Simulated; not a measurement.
# Simulated STM of Ir(110)-(2x1)-F, top site, part 2 of 3

Aim: Tersoff-Hamann images and vacuum spectra of Ir(110)-(2x1)-F, top site.

Plane-wave DFT, PBE-D3(BJ), built-in PAW (the session's first sound run).

So far, work function, upper face (eV): step 2 (relaxing the slab) 6.74.

### 3. Band densities for the images

This step: plane-wave DFT, PBE-D3(BJ), built-in PAW; Tersoff-Hamann images.

In the Tersoff-Hamann model the current follows the density of the states between the Fermi level and the bias, at the tip's place. That density is a faint tail, so the mesh is dense, empty bands are added and converged tightly, and narrow windows give the spectrum.

Contents of input.yaml:

```yaml
crystal:
  lattice:
    - [3.84, 0.0, 0.0]
    - [0.0, 5.4305800795, 0.0]
    - [0.0, 0.0, 24.4497918069]
  atoms:
    - { symbol: Ir, position: [0.0, 0.0, 0.347651222] }
    - { symbol: Ir, position: [0.0, 0.5, 0.347651222] }
    - { symbol: Ir, position: [0.5, 0.25, 0.4031790985] }
    - { symbol: Ir, position: [0.5, 0.75, 0.4031790985] }
    - { symbol: Ir, position: [0.0, 0.0, 0.4580226105] }
    - { symbol: Ir, position: [0.0, 0.5, 0.45717315] }
    - { symbol: Ir, position: [0.5, 0.2473520799, 0.5171069246] }
    - { symbol: Ir, position: [0.5, 0.7526479201, 0.5171069246] }
    - { symbol: Ir, position: [0.0, 0.0, 0.5670214] }
    - { symbol: Ir, position: [0.0, 0.5, 0.5636272156] }
    - { symbol: F, position: [0.0, 0.0, 0.6458608981] }
kpoints:
  mp_grid: { grid: [16, 12, 1] }
hamiltonian:
  xc: pbe
  dispersion: d3bj
scf:
  occupations: { method: fermi_dirac, width: 0.05 }
  convergence: { dr2_threshold: 1.0e-09 }
  n_extra_bands: 23
efield:
  axis: 3
  dipole_correction: true
  ramp_position: 0.97
  ramp_width: 0.06
output:
  band_densities:
    - { e_range: [-0.3, 0] }
    - { e_range: [-1.0, 0] }
    - { e_range: [-2.0, 0] }
    - { e_range: [0, 0.3] }
    - { e_range: [0, 1.0] }
    - { e_range: [0, 2.0] }
    - { e_range: [-2.0, -1.8] }
    - { e_range: [-1.8, -1.6] }
    - { e_range: [-1.6, -1.4] }
    - { e_range: [-1.4, -1.2] }
    - { e_range: [-1.2, -1.0] }
    - { e_range: [-1.0, -0.8] }
    - { e_range: [-0.8, -0.6] }
    - { e_range: [-0.6, -0.4] }
    - { e_range: [-0.4, -0.2] }
    - { e_range: [-0.2, 0.0] }
    - { e_range: [0.0, 0.2] }
    - { e_range: [0.2, 0.4] }
    - { e_range: [0.4, 0.6] }
    - { e_range: [0.6, 0.8] }
    - { e_range: [0.8, 1.0] }
    - { e_range: [1.0, 1.2] }
    - { e_range: [1.2, 1.4] }
    - { e_range: [1.4, 1.6] }
    - { e_range: [1.6, 1.8] }
    - { e_range: [1.8, 2.0] }
  band_residual_tolerance: 0.0001
  dos: { projected: true, e_range: [-5, 4] }
  write_potential: true
  write_density: true
  volumetric_format: npy
basis:
  ecutwfc: "600 eV"
```

Command:

```
$ dft run input.yaml --threads 4 --pin off --max-ram 6144MiB --backend cpu --events-out ev --progress --plain --runs-dir out
```

Numbers of over 12 decimals in the logs are rounded to 6 here.

What it wrote:

```text
[...]
Crystal: 11 atoms, lattice volume = 509.862 Å³
Basis set: ecut = 600 eV, 17015 PW (Γ)
Bands: 112, of which v1, the nominal top of the filled ones, is band 89 counted from 1 (88 counted from 0)
Symmetry: 4 space group operations
[...]
k-points: 63 of 192
[...]
SCF iter   1: F=—  HF=-120158.874504 eV  |F-HF|=—  |Δ(HF+E_count)|=         —  Δρ=9.86e-3  dr2=4.43e0  ethr=1.77e-3  p=-0.221 e·Å  D=-7.84e-2 V/Å  ΔV_dip=1.92 eV  dr2_dipole=1.48e0  V_vac-E_F(+/−)=6.68/4.76 eV  ⟨swp⟩=8.1  Hψ=31403  notcnv=0  defer=285
[...]
SCF iter  12: F=-120158.795947 eV  HF=-120158.795947 eV  |F-HF|=1.31e-9  |Δ(HF+E_count)|=   6.27e-9  Δρ=3.60e-7  dr2=9.53e-10  ethr=1.00e-12  p=-0.194 e·Å  D=-6.89e-2 V/Å  ΔV_dip=1.68 eV  dr2_dipole=2.88e-11  V_vac-E_F(+/−)=6.74/5.06 eV  ⟨swp⟩=21.0  Hψ=30027  notcnv=0
SCF 1 converged in 12 iterations: F = -120158.795947 eV  dr2 = 9.53e-10
[...]
NSCF: frozen V_eff on 3 k-points
efield: sawtooth ramp at fractional position 0.9700 (kept from the solve that this one continues, or follows in the run), width 0.0600; the density the first Hamiltonian is built on has a dipole p = -0.194 e·Å; the dipole correction subtracts the counter field D = -6.89e-2 V/Å, which shifts the + side's vacuum level by +1.68 eV against the − side's; the planar-averaged density in the ramp window peaks in size at 4.3e-7 e/Å³
WARN: The input density's exchange-correlation potential varies sharply where the density is thin. Do not read a vacuum level from v_tot or v_xc, or from such a field of the output density. On a cell that repeats whose density bears no net charge and no dipole along the vacuum's axis use v_es (v_loc + v_h of the components); under efield.dipole_correction with no amplitude use v_es + v_field, which holds any external [...]
SCF converged after 12 iterations
Free energy (F): -120158.795947 eV
[...]
Internal energy: -120158.661527 eV  (E = F + TS)
E sigma→0 (E₀):  -120158.728737 eV
Entropy (-TS):   -0.134420 eV (-12.220 meV/atom)
Fermi energy:    3.035900 eV
Dipole field:    D = -0.068907 V/Å  (p = -0.194158 e·Å, saw-weighted, corrected)
Work function:   Φ+ = 6.7423 eV   Φ− = 5.0575 eV
[...]
--- Band table (eV; the first three rows and the last of 63) ---
  k-point 0: bands = [... 85 lower, 3.0971, 3.1143, 3.2369, 3.2376, 3.5711, 3.6563, 3.8062, 3.9916, ... 19 higher]
  k-point 1: bands = [... 85 lower, 3.0529, 3.1406, 3.1480, 3.1999, 3.5734, 3.6044, 3.9181, 3.9920, ... 19 higher]
  k-point 2: bands = [... 85 lower, 2.9168, 3.0290, 3.1236, 3.1969, 3.4638, 3.4795, 3.7168, 3.9349, ... 19 higher]
  k-point 62: bands = [... 85 lower, 1.8845, 2.2318, 2.3843, 2.6190, 2.8023, 2.9207, 2.9253, 3.4334, ... 19 higher]
--- Band densities, each state counted as filled ---
  window                                       electrons  max residual (eV)  cut levels
  e_range: [-0.3, 0]                            4.489583             4.8e-6           0
  e_range: [-1, 0]                             12.750000             4.8e-6           0
  e_range: [-2, 0]                             26.145833             4.8e-6           0
  e_range: [0, 0.3]                             4.114583             4.1e-5           0
  e_range: [0, 1]                              14.104167             4.7e-5           0
  e_range: [0, 2]                              20.031250             4.5e-5           0
  e_range: [-2, -1.8]                           2.489583             2.7e-6           0
  e_range: [-1.8, -1.6]                         2.125000             2.4e-6           0
  e_range: [-1.6, -1.4]                         2.656250             2.7e-6           0
  e_range: [-1.4, -1.2]                         2.416667             2.6e-6           0
  e_range: [-1.2, -1]                           3.708333             2.7e-6           0
  e_range: [-1, -0.8]                           2.447917             2.7e-6           0
  e_range: [-0.8, -0.6]                         2.104167             2.8e-6           0
  e_range: [-0.6, -0.4]                         2.385417             2.8e-6           0
  e_range: [-0.4, -0.2]                         2.468750             2.8e-6           0
  e_range: [-0.2, 0]                            3.343750             4.8e-6           0
  e_range: [0, 0.2]                             2.843750             2.3e-5           1
  e_range: [0.2, 0.4]                           2.750000             4.5e-5           1
  e_range: [0.4, 0.6]                           2.572917             4.7e-5           0
  e_range: [0.6, 0.8]                           2.729167             4.1e-5           0
  e_range: [0.8, 1]                             3.208333             3.8e-5           0
  e_range: [1, 1.2]                             1.875000             3.1e-5           0
  e_range: [1.2, 1.4]                           1.156250             3.2e-5           0
  e_range: [1.4, 1.6]                           1.312500             3.2e-5           0
  e_range: [1.6, 1.8]                           1.145833             2.8e-5           0
  e_range: [1.8, 2]                             0.437500             3.5e-5           0
```

The job ended after 2.9 min (4 threads of Intel Xeon Platinum 8488C (Sapphire Rapids), shared host; peak memory 4.5 GiB).

Numbers from this step:

```yaml
energy_at_zero_smearing: -120158.7287 eV
work_function_upper_face: 6.742 eV
work_function_lower_face: 5.057 eV
dipole_along_the_normal: -0.1942 e·Å
decay_constant_at_minus_0p3_v: 1.534 Å⁻¹
decay_constant_at_minus_1_v: 1.523 Å⁻¹
decay_constant_at_minus_2_v: 1.557 Å⁻¹
decay_constant_at_plus_0p3_v: 1.459 Å⁻¹
decay_constant_at_plus_1_v: 1.333 Å⁻¹
decay_constant_at_plus_2_v: 1.286 Å⁻¹
step_between_the_vacuum_levels: 1.685 eV
```

Tip height over the top atom over a1 and a2. Constant current at the density 1.853e-06 e/Å^3, sample bias +1 V.

Ten even steps from '0' (2.86 Å) to '9' (3.08 Å):
```
9998642101246899
9998642000246899
9987642000246789
9987642000246789
9987532000235789
9887532000235788
9887542111245788
9987643212346789
9987653222356789
9987654333456789
9998754333457899
9998754333457899
9998654333456899
9987654323456789
9987643222346789
9887542111245788
9887542101245788
9887532000235788
9987542000245789
9987642000246789
9997642000246799
9998642101246899
9998642101246899
```
Columns: a1 from 0 to 0.938; rows upwards: a2 from 0 to 0.978.

Tip height over the top atom over a1 and a2. Constant current at the density 2.112e-07 e/Å^3, sample bias -0.3 V.

Values in Å, 22 rows by 16 columns, each cell a mean:
```
3.19 3.20 3.20 3.19 3.18 3.16 3.13 3.10 3.09 3.10 3.13 3.16 3.18 3.19 3.20 3.20
3.18 3.18 3.18 3.18 3.16 3.14 3.11 3.09 3.08 3.09 3.11 3.14 3.16 3.18 3.18 3.18
3.15 3.15 3.15 3.15 3.13 3.11 3.08 3.06 3.05 3.06 3.08 3.11 3.13 3.15 3.15 3.15
3.11 3.11 3.11 3.10 3.09 3.07 3.04 3.02 3.01 3.02 3.04 3.07 3.09 3.10 3.11 3.11
3.05 3.05 3.05 3.05 3.03 3.01 2.99 2.97 2.96 2.97 2.99 3.01 3.03 3.05 3.05 3.05
2.98 2.98 2.98 2.98 2.96 2.95 2.93 2.91 2.90 2.91 2.93 2.95 2.96 2.98 2.98 2.98
2.90 2.90 2.90 2.90 2.89 2.88 2.87 2.86 2.85 2.86 2.87 2.88 2.89 2.90 2.90 2.90
2.81 2.81 2.82 2.82 2.83 2.83 2.82 2.82 2.82 2.82 2.82 2.83 2.83 2.82 2.82 2.81
2.73 2.74 2.75 2.76 2.78 2.78 2.79 2.79 2.79 2.79 2.79 2.78 2.78 2.76 2.75 2.74
2.68 2.69 2.70 2.72 2.74 2.76 2.77 2.78 2.78 2.78 2.77 2.76 2.74 2.72 2.70 2.69
2.66 2.66 2.68 2.71 2.73 2.75 2.77 2.77 2.78 2.77 2.77 2.75 2.73 2.71 2.68 2.66
2.66 2.67 2.69 2.71 2.74 2.76 2.77 2.78 2.78 2.78 2.77 2.76 2.74 2.71 2.69 2.67
2.70 2.71 2.72 2.74 2.76 2.77 2.78 2.78 2.79 2.78 2.78 2.77 2.76 2.74 2.72 2.71
2.77 2.77 2.78 2.79 2.80 2.80 2.80 2.80 2.80 2.80 2.80 2.80 2.80 2.79 2.78 2.77
2.85 2.85 2.85 2.86 2.86 2.85 2.84 2.84 2.83 2.84 2.84 2.85 2.86 2.86 2.85 2.85
2.94 2.94 2.94 2.94 2.93 2.91 2.90 2.88 2.88 2.88 2.90 2.91 2.93 2.94 2.94 2.94
3.02 3.02 3.02 3.01 3.00 2.98 2.96 2.94 2.93 2.94 2.96 2.98 3.00 3.01 3.02 3.02
3.08 3.08 3.08 3.08 3.06 3.04 3.01 2.99 2.98 2.99 3.01 3.04 3.06 3.08 3.08 3.08
3.13 3.13 3.13 3.13 3.11 3.09 3.06 3.04 3.03 3.04 3.06 3.09 3.11 3.13 3.13 3.13
3.17 3.17 3.17 3.16 3.15 3.13 3.10 3.07 3.06 3.07 3.10 3.13 3.15 3.16 3.17 3.17
3.19 3.19 3.19 3.19 3.17 3.15 3.12 3.10 3.09 3.10 3.12 3.15 3.17 3.19 3.19 3.19
3.20 3.20 3.20 3.19 3.18 3.16 3.13 3.10 3.09 3.10 3.13 3.16 3.18 3.19 3.20 3.20
```
Columns: a1 from 0 to 0.938; rows upwards: a2 from 0 to 0.978.

Tip height over the top atom over a1 and a2. Constant current at the density 4.574e-10 e/Å^3, sample bias -0.3 V.

Ten even steps from '0' (4.82 Å) to '9' (5.10 Å):
```
9999999999999999
9999999999999999
9999998888899999
8888888888888888
7777777777777777
5566666666666665
4444555555555444
3333344444443333
1122233333332221
0011222232222110
0001112222211100
0000112222211000
0001122222221100
1111223333322111
2223333444333322
3344444555444443
5555555666555555
6666667777766666
7777777777777777
8888888888888888
9999999999999999
9999999999999999
9999999999999999
```
Columns: a1 from 0 to 0.938; rows upwards: a2 from 0 to 0.978.

Tip height over the top atom over a1 and a2. Constant current at the density 8.660e-07 e/Å^3, sample bias -1 V.

Ten even steps from '0' (2.67 Å) to '9' (3.26 Å):
```
9999876555678999
9998876555678899
9998766555667899
8887765444567788
7777654434456777
6666543333345666
5554432222234455
4433221111122334
2222111000111222
1111000000000111
0000000000000000
0000000000000000
0000000000000000
1111110000011111
3332211111112233
4444322111223444
6655443222344556
7776554333455677
8887665444566788
9988765545567889
9998876555678899
9999876555678999
9999876656678999
```
Columns: a1 from 0 to 0.938; rows upwards: a2 from 0 to 0.978.

Density over a1 and a2. Constant height 5 Å over the top atom, sample bias -1 V.

Ten even steps from '_' (1.18 × 1e-9 e/Å³) to '@' (3.13 × 1e-9 e/Å³):
```
@@@@@@%%####**********####%%@@@@
@@@@%%%%##****++++++****##%%%%@@
%%%%%%##****++++++++++****##%%%%
######****++++======++++****####
****++++++======--======++++++**
==========--------------========
--------::::::::::::::::::------
::::::::..................::::::
............__________..........
________________________________
________________________________
________________________________
________________________________
....__________________________..
................................
--::::::::::::......::::::::::::
======------::::::::::------====
++++++======----------======++++
********++++==========++++******
%%%%####**++++++++++++++**####%%
@@%%%%####****++++++****####%%%%
@@@@@@%%####****++****####%%@@@@
@@@@@@%%####**********####%%@@@@
```
Columns: a1 from 0 to 0.938; rows upwards: a2 from 0 to 0.978.

Table of local density of states 4 A over the top atom by energy, zero at the Fermi level; values in e/(Å³ eV):

```csv
energy (eV),mean over the cell,over F (atom 11),over Ir (atom 9)
-1.90,1.8e-8,4.0e-8,4.0e-8
-1.70,2.7e-8,6.5e-8,6.5e-8
-1.50,4.3e-8,1.0e-7,1.0e-7
-1.30,3.5e-8,6.6e-8,6.6e-8
-1.10,4.6e-8,7.5e-8,7.5e-8
-0.90,2.2e-8,4.0e-8,4.0e-8
-0.70,3.8e-8,6.6e-8,6.6e-8
-0.50,6.8e-8,1.5e-7,1.5e-7
-0.30,3.6e-8,6.1e-8,6.1e-8
-0.10,3.4e-8,5.8e-8,5.8e-8
0.10,3.4e-8,5.3e-8,5.3e-8
0.30,4.5e-8,5.4e-8,5.4e-8
0.50,1.7e-7,1.6e-7,1.6e-7
0.70,1.1e-7,1.2e-7,1.2e-7
0.90,2.8e-7,3.1e-7,3.1e-7
1.10,1.5e-7,3.2e-7,3.2e-7
1.30,1.3e-7,4.1e-7,4.1e-7
1.50,3.3e-7,7.4e-7,7.4e-7
1.70,9.3e-7,1.9e-6,1.9e-6
1.90,1.0e-7,2.3e-7,2.3e-7
```

States from 0 to 2 eV. The planar mean of the window's density by height over the top atom:

```csv
height over the top atom (Å),planar mean of the window's density (e/Å³)
1.50,3.4e-4
1.75,1.7e-4
2.00,8.7e-5
2.25,4.5e-5
2.50,2.3e-5
2.75,1.2e-5
3.00,6.1e-6
3.25,3.2e-6
3.50,1.7e-6
3.75,8.7e-7
4.00,4.6e-7
4.25,2.4e-7
4.50,1.3e-7
4.75,6.7e-8
5.00,3.6e-8
5.25,1.9e-8
5.50,1.0e-8
5.75,5.8e-9
6.00,3.3e-9
6.25,2.0e-9
6.50,1.3e-9
6.75,9.2e-10
7.00,8.0e-10
```

Projected DOS per atom over height of the atomic layer and energy from the Fermi level. Layers: Ir2 Ir2 Ir2 Ir2 Ir2 F from below.

Ten even steps from '0' (0.02 states/eV) to '9' (2.63 states/eV), each cell a mean:
```
000000
000000
000000
000000
110000
111110
122220
555440
544450
753561
642340
633330
744461
623251
723230
432331
655552
655543
545543
444449
353446
453455
```
Columns: height of the atomic layer (Å) from 8.5 to 15.8 (not evenly spaced); rows upwards: energy from the Fermi level (eV) from -4.97 to 3.92.

Band density in the cb plane at fractional x = 0.000, with atoms of Ir and F within 0.2 Å of it.

Ten steps, logarithmic in the rise over the least value, from '0' (0.00 Å⁻³) to '9' (0.21 Å⁻³), each cell a mean:
```
35798997336778754588873268510000000000000000
34677875225666532477764134310000000000000000
23444542113433211244442001000000000000000000
23333332112332110233332100000000000000000000
23456653124555311356643100000000000000000000
24578874225777522578764210000000000000000000
24578975225676522589865310000000000000000000
24578875225777622588864210000000000000000000
23467764125666521467764210000000000000000000
23344542112333211245432100000000000000000000
23333332112322110233332000000000000000000000
24566653124555421355553012100000000000000000
35788886336777643578774156410000000000000000
46899998426777754578873278510000000000000000
```
Columns run along c (16.0 Å, from fractional 0.28 to 0.93 of the cell), rows up along b (5.4 Å). Atoms in or near the plane, at fractional coordinates: Ir at (0.35, 0.00), Ir at (0.35, 0.50), Ir at (0.46, 0.00), Ir at (0.46, 0.50), Ir at (0.57, 0.00), Ir at (0.56, 0.50), F at (0.65, 0.00).

Band density in the cb plane at fractional x = 0.000, with atoms of Ir and F within 0.2 Å of it.

Values in Å⁻³, 8 rows by 16 columns, each cell a mean:
```
0.08 0.36 0.29 0.06 0.24 0.11 0.19 0.29 0.05 0.15 0.00 0.00 0.00 0.00 0.00 0.00
0.03 0.07 0.04 0.01 0.04 0.02 0.03 0.06 0.01 0.01 0.00 0.00 0.00 0.00 0.00 0.00
0.03 0.11 0.07 0.02 0.08 0.03 0.06 0.11 0.02 0.00 0.00 0.00 0.00 0.00 0.00 0.00
0.05 0.31 0.24 0.05 0.22 0.06 0.20 0.27 0.04 0.00 0.00 0.00 0.00 0.00 0.00 0.00
0.04 0.27 0.21 0.05 0.21 0.07 0.17 0.24 0.03 0.00 0.00 0.00 0.00 0.00 0.00 0.00
0.02 0.06 0.04 0.01 0.04 0.02 0.03 0.06 0.01 0.00 0.00 0.00 0.00 0.00 0.00 0.00
0.04 0.13 0.08 0.02 0.08 0.04 0.07 0.11 0.02 0.02 0.00 0.00 0.00 0.00 0.00 0.00
0.10 0.43 0.39 0.06 0.26 0.12 0.19 0.31 0.06 0.21 0.00 0.00 0.00 0.00 0.00 0.00
```
Columns run along c (16.0 Å, from fractional 0.28 to 0.93 of the cell), rows up along b (5.4 Å). Atoms in or near the plane, at fractional coordinates: Ir at (0.35, 0.00), Ir at (0.35, 0.50), Ir at (0.46, 0.00), Ir at (0.46, 0.50), Ir at (0.57, 0.00), Ir at (0.56, 0.50), F at (0.65, 0.00).

Band density in the cb plane at fractional x = 0.000, with atoms of Ir and F within 0.2 Å of it.

Ten steps, logarithmic in the rise over the least value, from '0' (0.0 Å⁻³) to '9' (1.2 Å⁻³), each cell a mean:
```
35799997437888755688884489720000000000000000
24688886336777644577774156420000000000000000
23566543223555422344553112100000000000000000
23455432113444311234553200000000000000000000
24567664225666522567765310000000000000000000
24788996446888744799986310000000000000000000
25789997435787534799986310000000000000000000
24799997446888644799986310000000000000000000
24688875336777633688875310000000000000000000
23565543123555421355654210000000000000000000
23455432113444311234443101100000000000000000
24577664225666533466663134310000000000000000
35799997436888754688884378620000000000000000
35799998536888755678883489620000000000000000
```
Columns run along c (16.0 Å, from fractional 0.28 to 0.93 of the cell), rows up along b (5.4 Å). Atoms in or near the plane, at fractional coordinates: Ir at (0.35, 0.00), Ir at (0.35, 0.50), Ir at (0.46, 0.00), Ir at (0.46, 0.50), Ir at (0.57, 0.00), Ir at (0.56, 0.50), F at (0.65, 0.00).

By hand: a state at energy E under a flat barrier decays with κ = 0.512 √(barrier in eV) Å⁻¹. For the window at +0.3 V the mean barrier is 6.74 − (+0.15) = 6.59 eV, so κ = 1.32 Å⁻¹ for states at the zone centre; the fit gives 1.46 Å⁻¹. It is larger, as for states with momentum along the surface, which decay faster.

Over the biases and setpoints the corrugation runs from 0.11 to 0.70 Å.

[end of part 2 of 3]

[Logs are printed without paths, hosts, clocks, repeated set-up lines and the standing remarks that a program may print on its own settings, such as how far it seeks lower states.]

[Hosts, paths, dates, database ids (printed as entryN), source tags and the programs' standing remarks are cut or masked in the printed files.]
